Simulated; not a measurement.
# NaMgI3 (built on the sites of a database entry of CsMgF3): phonon inputs changed, part 2 of 2

Aim: a phonon run on NaMgI3 (built on the sites of a database entry of CsMgF3) at the usual settings, then tests of other inputs against it.

DFT r2SCAN, scalar-relativistic, plane waves, PAW.

So far, highest frequency on the path or at a solved wavevector (cm⁻¹): step 3 (phonons on a q mesh) 228.

The structure was built from a prototype and need not be the compound's stable phase.

### 4. Test: finite displacements in a 3×3×3 supercell

The change under test: finite displacements in a 3×3×3 supercell. Against the base run the input also has no typed dielectric and Born tensors and a cap on SCF iterations.

Contents of input.yaml:

```yaml
crystal:
  lattice:
    - [5.7884207145, 0.0, 0.0]
    - [0.0, 5.7884207145, 0.0]
    - [0.0, 0.0, 5.7884207145]
  atoms:
    - { symbol: Na, position: [0.0, 0.0, 0.0] }
    - { symbol: Mg, position: [0.5, 0.5, 0.5] }
    - { symbol: I, position: [0.0, 0.5, 0.5] }
    - { symbol: I, position: [0.5, 0.0, 0.5] }
    - { symbol: I, position: [0.5, 0.5, 0.0] }
kpoints:
  mp_grid: { grid: [4, 4, 4] }
hamiltonian:
  xc: r2scan
scf:
  occupations: { method: fixed }
  max_iter: 90
output:
  eigenvalues: true
phonons:
  method: fd
  supercell: [3, 3, 3]
  temperatures: { t_max: 1000, t_step: 50 }
  qpath:
    path:
      - [[0.0, 0.0, 0.0], [0.0, 0.5, 0.0], [0.5, 0.5, 0.0], [0.0, 0.0, 0.0], [0.5, 0.5, 0.5], [0.0, 0.5, 0.0]]
      - [[0.5, 0.5, 0.5], [0.5, 0.5, 0.0]]
    npoints: 10
```

Launch:

```console
dft run input.yaml --threads 8 --pin off --max-ram 14336MiB --backend cpu --events-out ev --progress --plain --runs-dir out
```

Numbers of over 12 decimals in the logs are rounded to 6 here.

Output:

```text
Error: 3 input errors — fix all and re-run
  1. invalid value for `phonons.supercell`: axis 0: the count 3 must divide kpoints.mp_grid.grid dimension 4 — the displaced supercells solve the k-mesh folded onto them, whose points must be the deck's own; the next dimension that the batch's repeats divide is 6
  2. invalid value for `phonons.supercell`: axis 1: the count 3 must divide kpoints.mp_grid.grid dimension 4 — the displaced supercells solve the k-mesh folded onto them, whose points must be the deck's own; the next dimension that the batch's repeats divide is 6
  3. invalid value for `phonons.supercell`: axis 2: the count 3 must divide kpoints.mp_grid.grid dimension 4 — the displaced supercells solve the k-mesh folded onto them, whose points must be the deck's own; the next dimension that the batch's repeats divide is 6
```

It took 0.02 s on 8 threads of Arm Neoverse V2, shared host; peak memory 0.031 GiB.

The program refused the input before any cycle.

The program's message: “Error: 3 input errors — fix all and re-run
  1. invalid value for `phonons.supercell`: axis 0: the count 3 must divide kpoints.mp_grid.grid dimension 4 — the displaced supercells solve the k-mesh fold …”

The fault put into the input: a supercell that doesn't divide the k mesh.

### 5. Test: a typed displacement of 0.002 Å

The change under test: a typed displacement of 0.002 Å. A short step drowns in force noise and a long one picks up anharmonic terms. Against the base run the input also has finite displacements, to which this key belongs, in place of linear response, in the unit cell and no typed dielectric and Born tensors.

input.yaml, the sections that differ from step 4:

```yaml
scf:
  occupations: { method: fixed }
phonons:
  method: fd
  supercell: [1, 1, 1]
  amplitude: 0.002
# crystal, kpoints, hamiltonian, output: as in step 4
```

Output:

```text
[...]
Crystal: 5 atoms, lattice volume = 193.946 Å³
Basis set: ecut = 500 eV, 4945 PW (Γ), exchange–correlation on 360×360×360 points (512 copies of the dense FFT grid, shifted against one another)
Bands: 42, of which v1, the nominal top of the filled ones, is band 35 counted from 1 (34 counted from 0)
Symmetry: 48 space group operations
k-points: 10 of 64
[...]
SCF iter   1: F=—  HF=-26004.620520 eV  |F-HF|=—  |Δ(HF+E_count)|=         —  Δρ=4.33e-3  dr2=2.25e-2  dr2_τ=2.33e-3  ethr=1.77e-3  ⟨swp⟩=5.8  Hψ=1418  notcnv=0  defer=46
[...]
SCF iter   9: F=-26004.651831 eV  HF=-26004.651831 eV  |F-HF|=3.64e-12  |Δ(HF+E_count)|=  2.91e-11  Δρ=6.29e-8  dr2=9.89e-12  dr2_τ=1.42e-13  ethr=1.00e-12  ⟨swp⟩=15.4  Hψ=2431  notcnv=0
SCF 1 converged in 9 iterations: F = -26004.651831 eV  dr2 = 9.89e-12
[...]
iter 1 solved again at ethr=1.00e-12 eV; its pass at ethr=3.10e-3 eV (dr2=1.06e-11 eV) is discarded
[...]
SCF iter   2: F=-26004.651831 eV  HF=-26004.651831 eV  |F-HF|=0.00e0  |Δ(HF+E_count)|=  1.46e-11  Δρ=3.24e-8  dr2=2.47e-12  dr2_τ=4.30e-14  ethr=1.00e-12  ⟨swp⟩=4.0  Hψ=1286  notcnv=0
SCF 2 converged in 2 iterations: F = -26004.651831 eV  dr2 = 2.47e-12
Symmetry: 6 space group operations
k-points: 13 of 64 (time reversal used)
[...]
SCF iter   6: F=-26004.651832 eV  HF=-26004.651832 eV  |F-HF|=1.09e-11  |Δ(HF+E_count)|=  1.82e-11  Δρ=3.68e-8  dr2=3.08e-12  dr2_τ=6.36e-14  ethr=1.00e-12  ⟨swp⟩=6.5  Hψ=2348  notcnv=0
SCF 3 converged in 6 iterations: F = -26004.651832 eV  dr2 = 3.08e-12
[...]
SCF iter   7: F=-26004.651828 eV  HF=-26004.651828 eV  |F-HF|=7.28e-12  |Δ(HF+E_count)|=  1.09e-11  Δρ=1.71e-8  dr2=5.01e-13  dr2_τ=1.41e-14  ethr=1.00e-12  ⟨swp⟩=5.9  Hψ=2167  notcnv=0
SCF 4 converged in 7 iterations: F = -26004.651828 eV  dr2 = 5.01e-13
Symmetry: 2 space group operations
k-points: 24 of 64 (time reversal used)
[...]
SCF iter   7: F=-26004.651828 eV  HF=-26004.651828 eV  |F-HF|=3.64e-12  |Δ(HF+E_count)|=  7.28e-12  Δρ=1.92e-8  dr2=5.87e-13  dr2_τ=2.20e-14  ethr=1.00e-12  ⟨swp⟩=6.0  Hψ=4055  notcnv=0
SCF 5 converged in 7 iterations: F = -26004.651828 eV  dr2 = 5.87e-13
SCF converged after 2 iterations
Free energy (F): -26004.651831 eV
[...]
Internal energy: -26004.651831 eV  (E = F + TS)
E sigma→0 (E₀):  -26004.651831 eV
Fermi energy:    3.358529 eV
[...]
--- Band table (eV; the first three rows and the last of 10) ---
  k-point 0: bands = [... 31 lower, 2.4704, 2.7895, 2.7895, 2.7895, 5.1810, 6.4972, 9.2830, 9.2830, ... 3 higher]
  k-point 1: bands = [... 31 lower, 2.2680, 2.3526, 2.6984, 2.6984, 5.9637, 7.2605, 9.2427, 9.4577, ... 3 higher]
  k-point 2: bands = [... 31 lower, 1.9767, 2.2429, 2.6801, 2.6801, 7.3337, 7.8168, 8.5482, 9.6993, ... 3 higher]
  k-point 9: bands = [... 31 lower, 2.2746, 3.3585, 3.3585, 3.3585, 6.5699, 8.4683, 8.4683, 8.4683, ... 3 higher]
--- Phonons: 3 displaced members + reference (amplitude 0.002 Å, Σ member SCF iterations 20) ---
  symmetry images taken by strict's conditions (phonons.symmetry_images: auto; settled by no image being taken that strict refuses)
  ASR residual: 1.518e-3 → 0.000e0 eV/Å²; symmetrization residual: 4.413e-4 eV/Å²
  largest component of a force at the reference: 8.4e-29 eV/Å
  ASR residual per site (eV/Å²): 8.85e-5 3.03e-4 1.52e-3 1.52e-3 1.52e-3
[...]
```

Wall time 25 s (8 threads); peak memory 3.3 GiB.

This step gave:

| Property | Result |
| --- | --- |
| sum-rule residual before enforcement | 0.001518 eV/Å² |
| lowest optical zone-centre mode | -76.26 cm⁻¹ |

Without the LO-TO term. Patterns of degenerate modes are one choice out of their space. Modes at Γ, with each element's share of the kinetic energy (negative means imaginary):

| mode | frequency (cm⁻¹) | symmetry | Na % | Mg % | I % |
| --- | --- | --- | --- | --- | --- |
| 1 | -76.3 | T1u | 92 | 0 | 8 |
| 2 | -76.3 | T1u | 92 | 0 | 8 |
| 3 | -76.3 | T1u | 92 | 0 | 8 |
| 4 | 0.0 | acoustic | 5 | 6 | 89 |
| 5 | 0.0 | acoustic | 5 | 6 | 89 |
| 6 | 0.0 | acoustic | 5 | 6 | 89 |
| 7 | 17.5 | T2u | 0 | 0 | 100 |
| 8 | 17.5 | T2u | 0 | 0 | 100 |
| 9 | 17.5 | T2u | 0 | 0 | 100 |
| 10 | 61.5 | T1u | 3 | 28 | 70 |
| 11 | 61.5 | T1u | 3 | 28 | 70 |
| 12 | 61.5 | T1u | 3 | 28 | 70 |
| 13 | 162.7 | T1u | 0 | 67 | 33 |
| 14 | 162.7 | T1u | 0 | 67 | 33 |
| 15 | 162.7 | T1u | 0 | 67 | 33 |

With finite displacements and a typed displacement of 0.002 Å in place of linear response, the modes at Γ move by less than 0.1 cm⁻¹.

### 6. What came out

```yaml
highest_optical_mode_at_the_zone_centre_no_lo_to_term_base: 163 cm⁻¹
lowest_optical_zone_centre_mode_base: -76.2 cm⁻¹
highest_optical_mode_at_the_zone_centre_no_lo_to_term_a_typed_displacement_of_0p002_a: 163 cm⁻¹
lowest_optical_zone_centre_mode_a_typed_displacement_of_0p002_a: -76.3 cm⁻¹
```

**Reading.** With finite displacements in a 3×3×3 supercell the run was refused at the start: a supercell that doesn't divide the k mesh. With finite displacements and a typed displacement of 0.002 Å in place of linear response, the modes at Γ move by less than 0.1 cm⁻¹. The base run itself has imaginary modes: it ran to its end, but the structure is not a minimum. With the field response the log warns that the k mesh is coarse for the force constants too, so the frequencies may not be converged. Spin-orbit coupling is left out, which can matter for the heavy elements here. The starting cell was built on a prototype and not taken from a measurement, so the phase need not exist. These are harmonic frequencies at zero temperature: anharmonic shifts, linewidths and thermal expansion are left out.

[Logs are printed without paths, hosts, clocks, repeated set-up lines and the standing remarks that a program may print on its own settings, such as how far it seeks lower states.]

[Hosts, paths, dates, database ids (printed as entryN), source tags and the programs' standing remarks are cut or masked in the printed files.]
